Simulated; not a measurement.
# Ti2CS2 MXene monolayer in a perpendicular field, part 2 of 2

What dipole does a perpendicular field induce in the Ti2CS2 MXene monolayer? A positive field points along +c.

Plane-wave DFT, PBE-D3(BJ), built-in PAW.

So far. Step 2 (Relaxation): The lattice constant a goes from 3.100 to 3.161 Å.

### 3. Single point, field 0

A sawtooth potential applies the field, turning back in the middle of the vacuum. With the dipole correction the typed value is the field outside the slab. The induced dipole is small, so the SCF threshold is tight.

The cell differs from the one that the last finished run ended in (c 42.808 → 23.515 Å).

The input, input.yaml:

```yaml
crystal:
  lattice:
    - [3.1613638302, 0.0, 0.0]
    - [-1.5806819151, 2.7378213875, 0.0]
    - [0.0, 0.0, 23.5148097795]
  atoms:
    - { symbol: S, position: [0.3333333333, 0.6666666667, 0.3827375209] }
    - { symbol: Ti, position: [0.6666666667, 0.3333333333, 0.4486145247] }
    - { symbol: C, position: [0.0, 0.0, 0.5] }
    - { symbol: Ti, position: [0.3333333333, 0.6666666667, 0.5513854753] }
    - { symbol: S, position: [0.6666666667, 0.3333333333, 0.6172624791] }
kpoints:
  mp_grid: { grid: [18, 18, 1] }
  band_path:
    path: [[0, 0, 0], [0.5, 0, 0], [0.33333333, 0.33333333, 0], [0, 0, 0]]
    npoints: 16
hamiltonian:
  xc: pbe
  dispersion: d3bj
scf:
  occupations: { method: fermi_dirac, width: 0.02585 }
  convergence: { dr2_threshold: 1.0e-10 }
efield:
  axis: 3
  dipole_correction: true
  ramp_position: 0.97
  ramp_width: 0.06
  amplitude: 0
output:
  dos: { projected: true, e_range: [-6, 5] }
  write_potential: true
  write_density: true
  volumetric_format: npy
  elf: true
```

Launch:

```bash
dft run input.yaml --threads 2 --pin off --max-ram 3072MiB --backend cpu --events-out ev --progress --plain --runs-dir out
```

Numbers of over 12 decimals in the logs are rounded to 6 here.

The log of the run:

```text
[...]
Crystal: 5 atoms, lattice volume = 203.527 Å³
Basis set: ecut = 420 eV, 3943 PW (Γ)
Bands: 25, of which v1, the nominal top of the filled ones, is band 20 counted from 1 (19 counted from 0)
Symmetry: 6 space group operations
k-points: 37 of 324 (time reversal used)
[...]
SCF iter   1: F=—  HF=-7061.389410 eV  |F-HF|=—  |Δ(HF+E_count)|=         —  Δρ=2.94e-3  dr2=5.07e-2  ethr=1.77e-3  p=0.000 e·Å  D=6.36e-14 V/Å  ΔV_dip=-0.00 eV  dr2_dipole=2.76e-9  V_vac-E_F(+/−)=6.25/6.25 eV  ⟨swp⟩=7.6  Hψ=4846  notcnv=0
efield: sawtooth ramp at fractional position 0.9700 (set: `efield.ramp_position`, or a place that a band, a saddle search or an elastic batch's reference lends), width 0.0600; the density the first Hamiltonian is built on has a dipole p = 0.000 e·Å; the dipole correction subtracts the counter field D = 6.36e-14 V/Å, which shifts the + side's vacuum level by -0.00 eV against the − side's; the planar-averaged density in the ramp window peaks in size at 1.6e-5 e/Å³
[...]
SCF iter   2: F=—  HF=-7061.384385 eV  |F-HF|=—  |Δ(HF+E_count)|=   5.03e-3  Δρ=2.22e-3  dr2=1.58e-2  ethr=1.27e-4  p=-0.000 e·Å  D=-1.39e-5 V/Å  ΔV_dip=0.00 eV  dr2_dipole=1.46e-8  V_vac-E_F(+/−)=6.04/6.04 eV  ⟨swp⟩=3.0  Hψ=1908  notcnv=0  defer=20
[...]
SCF iter   9: F=-7061.381429 eV  HF=-7061.381429 eV  |F-HF|=6.37e-12  |Δ(HF+E_count)|=  8.91e-11  Δρ=1.18e-7  dr2=3.12e-11  ethr=1.00e-12  p=-0.000 e·Å  D=-7.75e-8 V/Å  ΔV_dip=0.00 eV  dr2_dipole=1.83e-13  V_vac-E_F(+/−)=6.09/6.09 eV  ⟨swp⟩=6.4  Hψ=2802  notcnv=0
SCF 1 converged in 9 iterations: F = -7061.381429 eV  dr2 = 3.12e-11
[...]
NSCF: frozen V_eff on 49 k-points
efield: sawtooth ramp at fractional position 0.9700 (kept from the solve that this one continues, or follows in the run), width 0.0600; the density the first Hamiltonian is built on has a dipole p = -0.000 e·Å; the dipole correction subtracts the counter field D = -7.75e-8 V/Å, which shifts the + side's vacuum level by +0.00 eV against the − side's; the planar-averaged density in the ramp window peaks in size at 4.6e-6 e/Å³
WARN: The output density's exchange-correlation potential varies sharply where the density is thin. Do not read a vacuum level from v_tot or v_xc, or from such a field of the output density. On a cell that repeats whose density bears no net charge and no dipole along the vacuum's axis use v_es (v_loc + v_h of the components); under efield.dipole_correction with no amplitude use v_es + v_field, which holds any externa [...]
SCF converged after 9 iterations
Free energy (F): -7061.381429 eV
[...]
Internal energy: -7061.377517 eV  (E = F + TS)
E sigma→0 (E₀):  -7061.379473 eV
Entropy (-TS):   -0.003912 eV (-0.782 meV/atom)
Fermi energy:    -0.226693 eV
Dipole field:    D = 0.000000 V/Å  (p = 0.000001 e·Å, saw-weighted, corrected)
Work function:   Φ+ = 6.0930 eV   Φ− = 6.0931 eV
Levels:          The Fermi level and band energies are counted from a zero that moves with the ramp; work functions are not
[...]
--- Band table (eV; the first three rows and the last of 37) ---
  k-point 0: bands = [... 16 lower, -0.9443, -0.9443, 0.6468, 0.6468, 0.8034, 0.9977, 0.9977, 1.8771, ... 1 higher]
  k-point 1: bands = [... 16 lower, -0.9506, -0.7524, 0.2365, 0.3654, 0.7264, 1.2122, 1.2514, 1.8913, ... 1 higher]
  k-point 2: bands = [... 16 lower, -0.9816, -0.7299, -0.4678, -0.0086, 0.5920, 1.3712, 1.4482, 1.9691, ... 1 higher]
  k-point 36: bands = [... 16 lower, -3.0712, -2.4588, -2.3706, -2.3706, 1.7192, 1.9575, 1.9575, 2.6806, ... 1 higher]
```

The job ended after 11 s (2 threads of Intel Xeon Platinum 8488C (Sapphire Rapids), shared host; peak memory 0.6 GiB; 22 s of CPU time).

This step gave:

```yaml
energy_at_zero_smearing: -7061.3795 eV
work_function_upper_face: 6.093 eV
dipole_along_the_normal: 5.54e-7 e·Å
```

Running mean over a fixed 2.8 Å (it still follows the layers) of the planar mean; the ramp of the sawtooth is left out. Electron's electrostatic potential energy less the Fermi level against z:

```csv
z (Å),electron's electrostatic potential energy less the Fermi level (eV)
3.0,6.09
3.5,6.09
4.0,6.09
4.5,6.09
5.0,6.09
5.5,6.09
6.0,6.06
6.5,5.92
7.0,5.22
7.5,3.26
8.0,0.857
8.5,-1.23
9.0,-3.74
9.5,-6.38
10.0,-7.60
10.5,-7.83
11.0,-7.90
11.5,-8.48
12.0,-8.49
12.5,-7.91
13.0,-7.84
13.5,-7.61
14.0,-6.44
14.5,-3.82
15.0,-1.29
15.5,0.789
16.0,3.19
16.5,5.19
17.0,5.91
17.5,6.06
18.0,6.09
18.5,6.09
19.0,6.09
19.5,6.09
20.0,6.09
20.5,6.09
```

The density of states has structure finer than the step of the table below, so its rows give means over 0.25 eV, whole bins alone (the curve runs from -6 to 1.8 eV). Peaks (eV: height): -3.790: 16.4, -2.750: 7.48, -2.640: 12.0, -2.550: 9.93, -2.250: 8.08, -1.970: 7.07, -1.290: 5.92.

The density of states by energy, zero at the Fermi level; means over each step:

energy (eV), density of states (states/eV a cell) and a bar:
```
    -5.75        0.0 
    -5.50        0.2 #
    -5.25        0.7 ###
    -5.00        1.2 #####
    -4.75        1.5 ######
    -4.50        3.0 #############
    -4.25        3.5 ###############
    -4.00        2.4 ##########
    -3.75        7.0 ##############################
    -3.50        1.8 ########
    -3.25        2.4 ##########
    -3.00        2.8 ############
    -2.75        5.7 ########################
    -2.50        6.9 #############################
    -2.25        6.2 ##########################
    -2.00        4.7 ####################
    -1.75        3.6 ###############
    -1.50        4.3 ##################
    -1.25        4.5 ###################
    -1.00        3.0 #############
    -0.75        2.7 ###########
    -0.50        2.1 #########
    -0.25        1.2 #####
     0.00        1.2 #####
     0.25        1.3 #####
     0.50        1.4 ######
     0.75        1.8 ########
     1.00        1.6 #######
     1.25        1.3 ######
     1.50        2.5 ###########
```

Projected DOS per atom over height of the atomic layer and energy from the Fermi level. Layers: S Ti C Ti S from below.

Values in states/eV, 22 rows by 5 columns, each cell a mean:
```
0.22 0.92 0.12 0.92 0.22
0.17 0.53 0.11 0.53 0.17
0.16 0.63 0.10 0.63 0.16
0.17 0.50 0.11 0.50 0.17
0.19 0.37 0.12 0.37 0.19
0.26 0.27 0.14 0.27 0.26
0.55 0.31 0.22 0.31 0.55
0.82 0.47 0.24 0.47 0.82
1.32 0.54 0.38 0.54 1.32
1.28 0.47 0.46 0.47 1.28
1.23 0.62 0.61 0.62 1.23
1.07 1.08 1.43 1.08 1.07
1.25 1.27 1.64 1.27 1.25
0.63 0.48 0.80 0.48 0.63
0.54 0.32 0.35 0.32 0.54
1.35 0.67 1.49 0.67 1.35
0.62 0.41 0.57 0.41 0.62
0.95 0.49 0.48 0.49 0.95
0.36 0.27 0.33 0.27 0.36
0.19 0.18 0.21 0.18 0.19
0.06 0.06 0.07 0.06 0.06
0.00 0.00 0.00 0.00 0.00
```
Columns: height of the atomic layer (Å) from 9 to 14.5 (not evenly spaced); rows upwards: energy from the Fermi level (eV) from -5.96 to 1.78.

Electronic bands along the path, in eV, zero at the Fermi level:

```csv
point,band 17,band 18,band 19,band 20,band 21,band 22,band 23,band 24
Γ,-0.72,-0.72,0.87,0.87,1.03,1.22,1.22,2.10
halfway,-1.90,-1.02,-0.88,-0.34,0.14,1.86,1.98,2.52
M,-2.56,-1.40,-1.28,-0.49,-0.38,2.08,2.63,2.89
halfway,-2.64,-2.09,-1.97,-1.63,0.84,2.47,2.48,2.84
K,-2.84,-2.23,-2.14,-2.14,1.95,2.18,2.18,2.91
halfway,-1.93,-1.59,-1.23,-1.03,1.11,1.17,2.37,2.83
Γ,-0.72,-0.72,0.87,0.87,1.03,1.22,1.22,2.10
```

Valence density in the ca plane at fractional y = 0.333, with atoms of Ti and S within 0.2 Å of it. It is the smooth field of the valence electrons, not physical close to the nuclei.

Ten steps, logarithmic in the rise over the least value, from '0' (0.00 × 1e0 e/Å³) to '9' (9.36 × 1e0 e/Å³), each cell a mean:
```
00000000000000122334654322223445432100000000
00000000000000012247997322123455553100000000
00000000000000011248997321123552453100000000
00000000000000112237886322223455543100000000
00000000000000123334553332223344432000000000
00000000000001234432223333333233211000000000
00000000000001234432223343443222110000000000
00000000000001233332223333333333221000000000
```
Columns run along c (16.0 Å, from fractional 0.13 to 0.81 of the cell), rows up along a (3.2 Å). Atoms in or near the plane, at fractional coordinates: Ti at (0.45, 0.67), S at (0.62, 0.67).

ELF in the ca plane at fractional y = 0.333, with atoms of Ti and S within 0.2 Å of it. It is the smooth field of the valence electrons, not physical close to the nuclei.

Values, 5 rows by 16 columns, each cell a mean:
```
0.00 0.00 0.00 0.00 0.05 0.31 0.33 0.44 0.29 0.22 0.53 0.76 0.80 0.28 0.01 0.00
0.00 0.00 0.00 0.00 0.01 0.08 0.19 0.36 0.28 0.20 0.65 0.32 0.89 0.44 0.03 0.00
0.00 0.00 0.00 0.00 0.06 0.32 0.33 0.44 0.28 0.22 0.53 0.74 0.80 0.28 0.01 0.00
0.00 0.00 0.00 0.02 0.26 0.70 0.67 0.22 0.58 0.29 0.19 0.46 0.25 0.03 0.00 0.00
0.00 0.00 0.00 0.01 0.27 0.72 0.68 0.22 0.59 0.29 0.18 0.45 0.23 0.03 0.00 0.00
```
Columns run along c (16.0 Å, from fractional 0.13 to 0.81 of the cell), rows up along a (3.2 Å). Atoms in or near the plane, at fractional coordinates: Ti at (0.45, 0.67), S at (0.62, 0.67).

Electrostatic potential energy in the ca plane at fractional y = 0.333, with atoms of Ti and S within 0.2 Å of it. With pseudopotentials it is smooth inside the atoms' cores, unlike the true potential.

Ten even steps from '0' (-36 eV) to '9' (6 eV), each cell a mean:
```
99999999999999998874235788888753479999999999
99999999999999999851002688888500038999999999
99999999999999999840001589988402027999999999
99999999999999999851002688888610048999999999
99999999999999998875346888877764589999999999
99999999999999987788788887666788999999999999
99999999999999876788888877656789999999999999
99999999999999987788778887767888899999999999
```
Columns run along c (16.0 Å, from fractional 0.13 to 0.81 of the cell; values clipped at the 3rd and 97th percentile), rows up along a (3.2 Å). Atoms in or near the plane, at fractional coordinates: Ti at (0.45, 0.67), S at (0.62, 0.67).

The work function of the upper face is 6.09 eV.

### 4. Atoms held, field 0.1 V/Å

Edit input.yaml of step 3 so:

```diff
@@ -27,5 +27,4 @@
   ramp_width: 0.06
-  amplitude: 0
+  amplitude: 0.1
 output:
-  dos: { projected: true, e_range: [-6, 5] }
   write_potential: true
@@ -33,2 +32 @@
   volumetric_format: npy
-  elf: true
```

The log of the run:

```text
[...]
Crystal: 5 atoms, lattice volume = 203.527 Å³
Basis set: ecut = 420 eV, 3943 PW (Γ)
Bands: 25, of which v1, the nominal top of the filled ones, is band 20 counted from 1 (19 counted from 0)
Symmetry: 6 space group operations
k-points: 37 of 324 (time reversal used)
[...]
k-point 0: bands = [... 16 lower, -0.9446, -0.9446, 0.6465, 0.6465, 0.8031, 0.9974, 0.9974, 1.8768, ... 1 higher]
  k-point 1: bands = [... 16 lower, -0.9510, -0.7527, 0.2362, 0.3651, 0.7261, 1.2119, 1.2510, 1.8910, ... 1 higher]
  k-point 2: bands = [... 16 lower, -0.9819, -0.7303, -0.4680, -0.0089, 0.5917, 1.3709, 1.4479, 1.9688, ... 1 higher]
  k-point 36: bands = [... 16 lower, -3.0665, -2.4591, -2.3825, -2.3592, 1.7189, 1.9572, 1.9573, 2.6786, ... 1 higher]
[key lines of the parts left out:]
SCF converged after 13 iterations
Free energy (F): -7061.383223 eV
Fermi energy:    -0.226972 eV
Dipole field:    D = 0.031910 V/Å  (p = 0.035892 e·Å, saw-weighted, corrected)
```

Elapsed: 13 s, on 2 threads; peak memory 0.58 GiB; 26 s of CPU time.

The dipole is 0.0359 e·Å.

### 5. Single point, field -0.1 V/Å

Edit input.yaml of step 4 so:

```diff
@@ -27,3 +27,3 @@
   ramp_width: 0.06
-  amplitude: 0.1
+  amplitude: -0.1
 output:
```

The log of the run:

```text
[...]
Crystal: 5 atoms, lattice volume = 203.527 Å³
Basis set: ecut = 420 eV, 3943 PW (Γ)
Bands: 25, of which v1, the nominal top of the filled ones, is band 20 counted from 1 (19 counted from 0)
Symmetry: 6 space group operations
k-points: 37 of 324 (time reversal used)
[...]
k-point 0: bands = [... 16 lower, -0.9446, -0.9446, 0.6465, 0.6465, 0.8031, 0.9974, 0.9974, 1.8768, ... 1 higher]
  k-point 1: bands = [... 16 lower, -0.9510, -0.7527, 0.2362, 0.3651, 0.7261, 1.2119, 1.2510, 1.8910, ... 1 higher]
  k-point 2: bands = [... 16 lower, -0.9819, -0.7303, -0.4680, -0.0089, 0.5917, 1.3709, 1.4479, 1.9688, ... 1 higher]
  k-point 36: bands = [... 16 lower, -3.0665, -2.4591, -2.3825, -2.3592, 1.7189, 1.9572, 1.9573, 2.6786, ... 1 higher]
[key lines of the parts left out:]
SCF converged after 13 iterations
Free energy (F): -7061.383223 eV
Fermi energy:    -0.226972 eV
Dipole field:    D = -0.031909 V/Å  (p = -0.035890 e·Å, saw-weighted, corrected)
```

It took 13 s on 2 threads; peak memory 0.58 GiB; 26 s of CPU time.

The dipole is -0.0359 e·Å.

### 6. Response, atoms held

This step: plane-wave DFT, PBE-D3(BJ), built-in PAW; response to a field along the normal, atoms held.

The dipoles give the slope, and the difference of two potentials shows where the field is screened.

This step gave:

- equivalent conductor thickness p/(ε₀AE): 7.504 Å
- distance between the outer atoms: 5.515 Å

The dipole of the cell by applied field:

```csv
applied field (V/Å),dipole of the cell (e·Å)
-0.1000,-0.0359
0.0000,5.5e-7
0.1000,0.0359
```

Local field over the applied field, running mean. From the potentials at -0.1 and 0.1 V/Å; running mean over 2.5 Å. Table of local field over applied field by z:

```csv
z (Å),local field over applied field
4.5,0.999
5.0,0.997
5.5,0.992
6.0,0.975
6.5,0.929
7.0,0.827
7.5,0.670
8.0,0.491
8.5,0.308
9.0,0.154
9.5,0.0644
10.0,0.0308
10.5,0.0200
11.0,0.0239
11.5,0.0307
12.0,0.0308
12.5,0.0241
13.0,0.0199
13.5,0.0304
14.0,0.0626
14.5,0.150
15.0,0.303
15.5,0.485
16.0,0.664
16.5,0.824
17.0,0.926
17.5,0.974
18.0,0.991
18.5,0.997
19.0,0.999
```

Electrons, planar mean, per unit field. The induced electron density by z:

z (Å), induced electron density (e/Å³ per V/Å) and a bar from the least value:
```
      4.5    0.00000 ###############
      5.0    0.00001 ###############
      5.5    0.00003 ###############
      6.0    0.00011 ###############
      6.5    0.00034 ################
      7.0    0.00095 ###################
      7.5    0.00230 ########################
      8.0    0.00379 ##############################
      8.5    0.00234 ########################
      9.0    0.00074 ##################
      9.5    0.00072 ##################
     10.0   -0.00070 ############
     10.5   -0.00005 ###############
     11.0    0.00021 ################
     11.5   -0.00001 ###############
     12.0    0.00002 ###############
     12.5   -0.00022 ##############
     13.0    0.00002 ###############
     13.5    0.00072 ##################
     14.0   -0.00068 ############
     14.5   -0.00076 ############
     15.0   -0.00226 ######
     15.5   -0.00380 
     16.0   -0.00235 ######
     16.5   -0.00097 ###########
     17.0   -0.00035 ##############
     17.5   -0.00011 ###############
     18.0   -0.00004 ###############
     18.5   -0.00001 ###############
     19.0    0.00000 ###############
```

By hand: between -0.1 and 0.1 V/Å the dipole changes by 0.07178 e·Å, a slope of 0.3589 e·Å²/V. A perfect conductor of thickness t has p = ε₀AEt, so t = 180.95 × 0.3589 / 8.655 = 7.50 Å (e/ε₀ = 180.95 V·Å, A in Å²).

The induced dipole is that of a conductor 7.50 Å thick.

### 7. What came out

| Item | Value |
| --- | --- |
| gap without field | none |
| work function, upper face | 6.09 eV |
| equivalent conductor thickness, atoms held | 7.50 Å |

In words: The induced dipole equals that of a perfect conductor 7.50 Å thick, while the outer atoms lie 5.51 Å apart. There is no gap over 0.03 eV, with or without the field. The first relaxation ran with spin and lost its moment, and the later runs have none; other magnetic states were not tried. The MXene's terminations sit over the metal atoms of its far layer; the site over carbon or nitrogen, which some compounds prefer, was not run.

[Logs are printed without paths, hosts, clocks, repeated set-up lines and the standing remarks that a program may print on its own settings, such as how far it seeks lower states.]

[Hosts, paths, dates, database ids (printed as entryN), source tags and the programs' standing remarks are cut or masked in the printed files.]

[Maps of the electrostatic potential energy from the program leave out the sawtooth potential of an applied field or a dipole correction, so their vacuum need not be flat; planar profiles and work functions include it.]

[The density of states shown here was stored with 400 of the rows of the run's finer table, so its peaks can read low, often by over a quarter, or be missed, and its means over a window can be off by a tenth or more.]
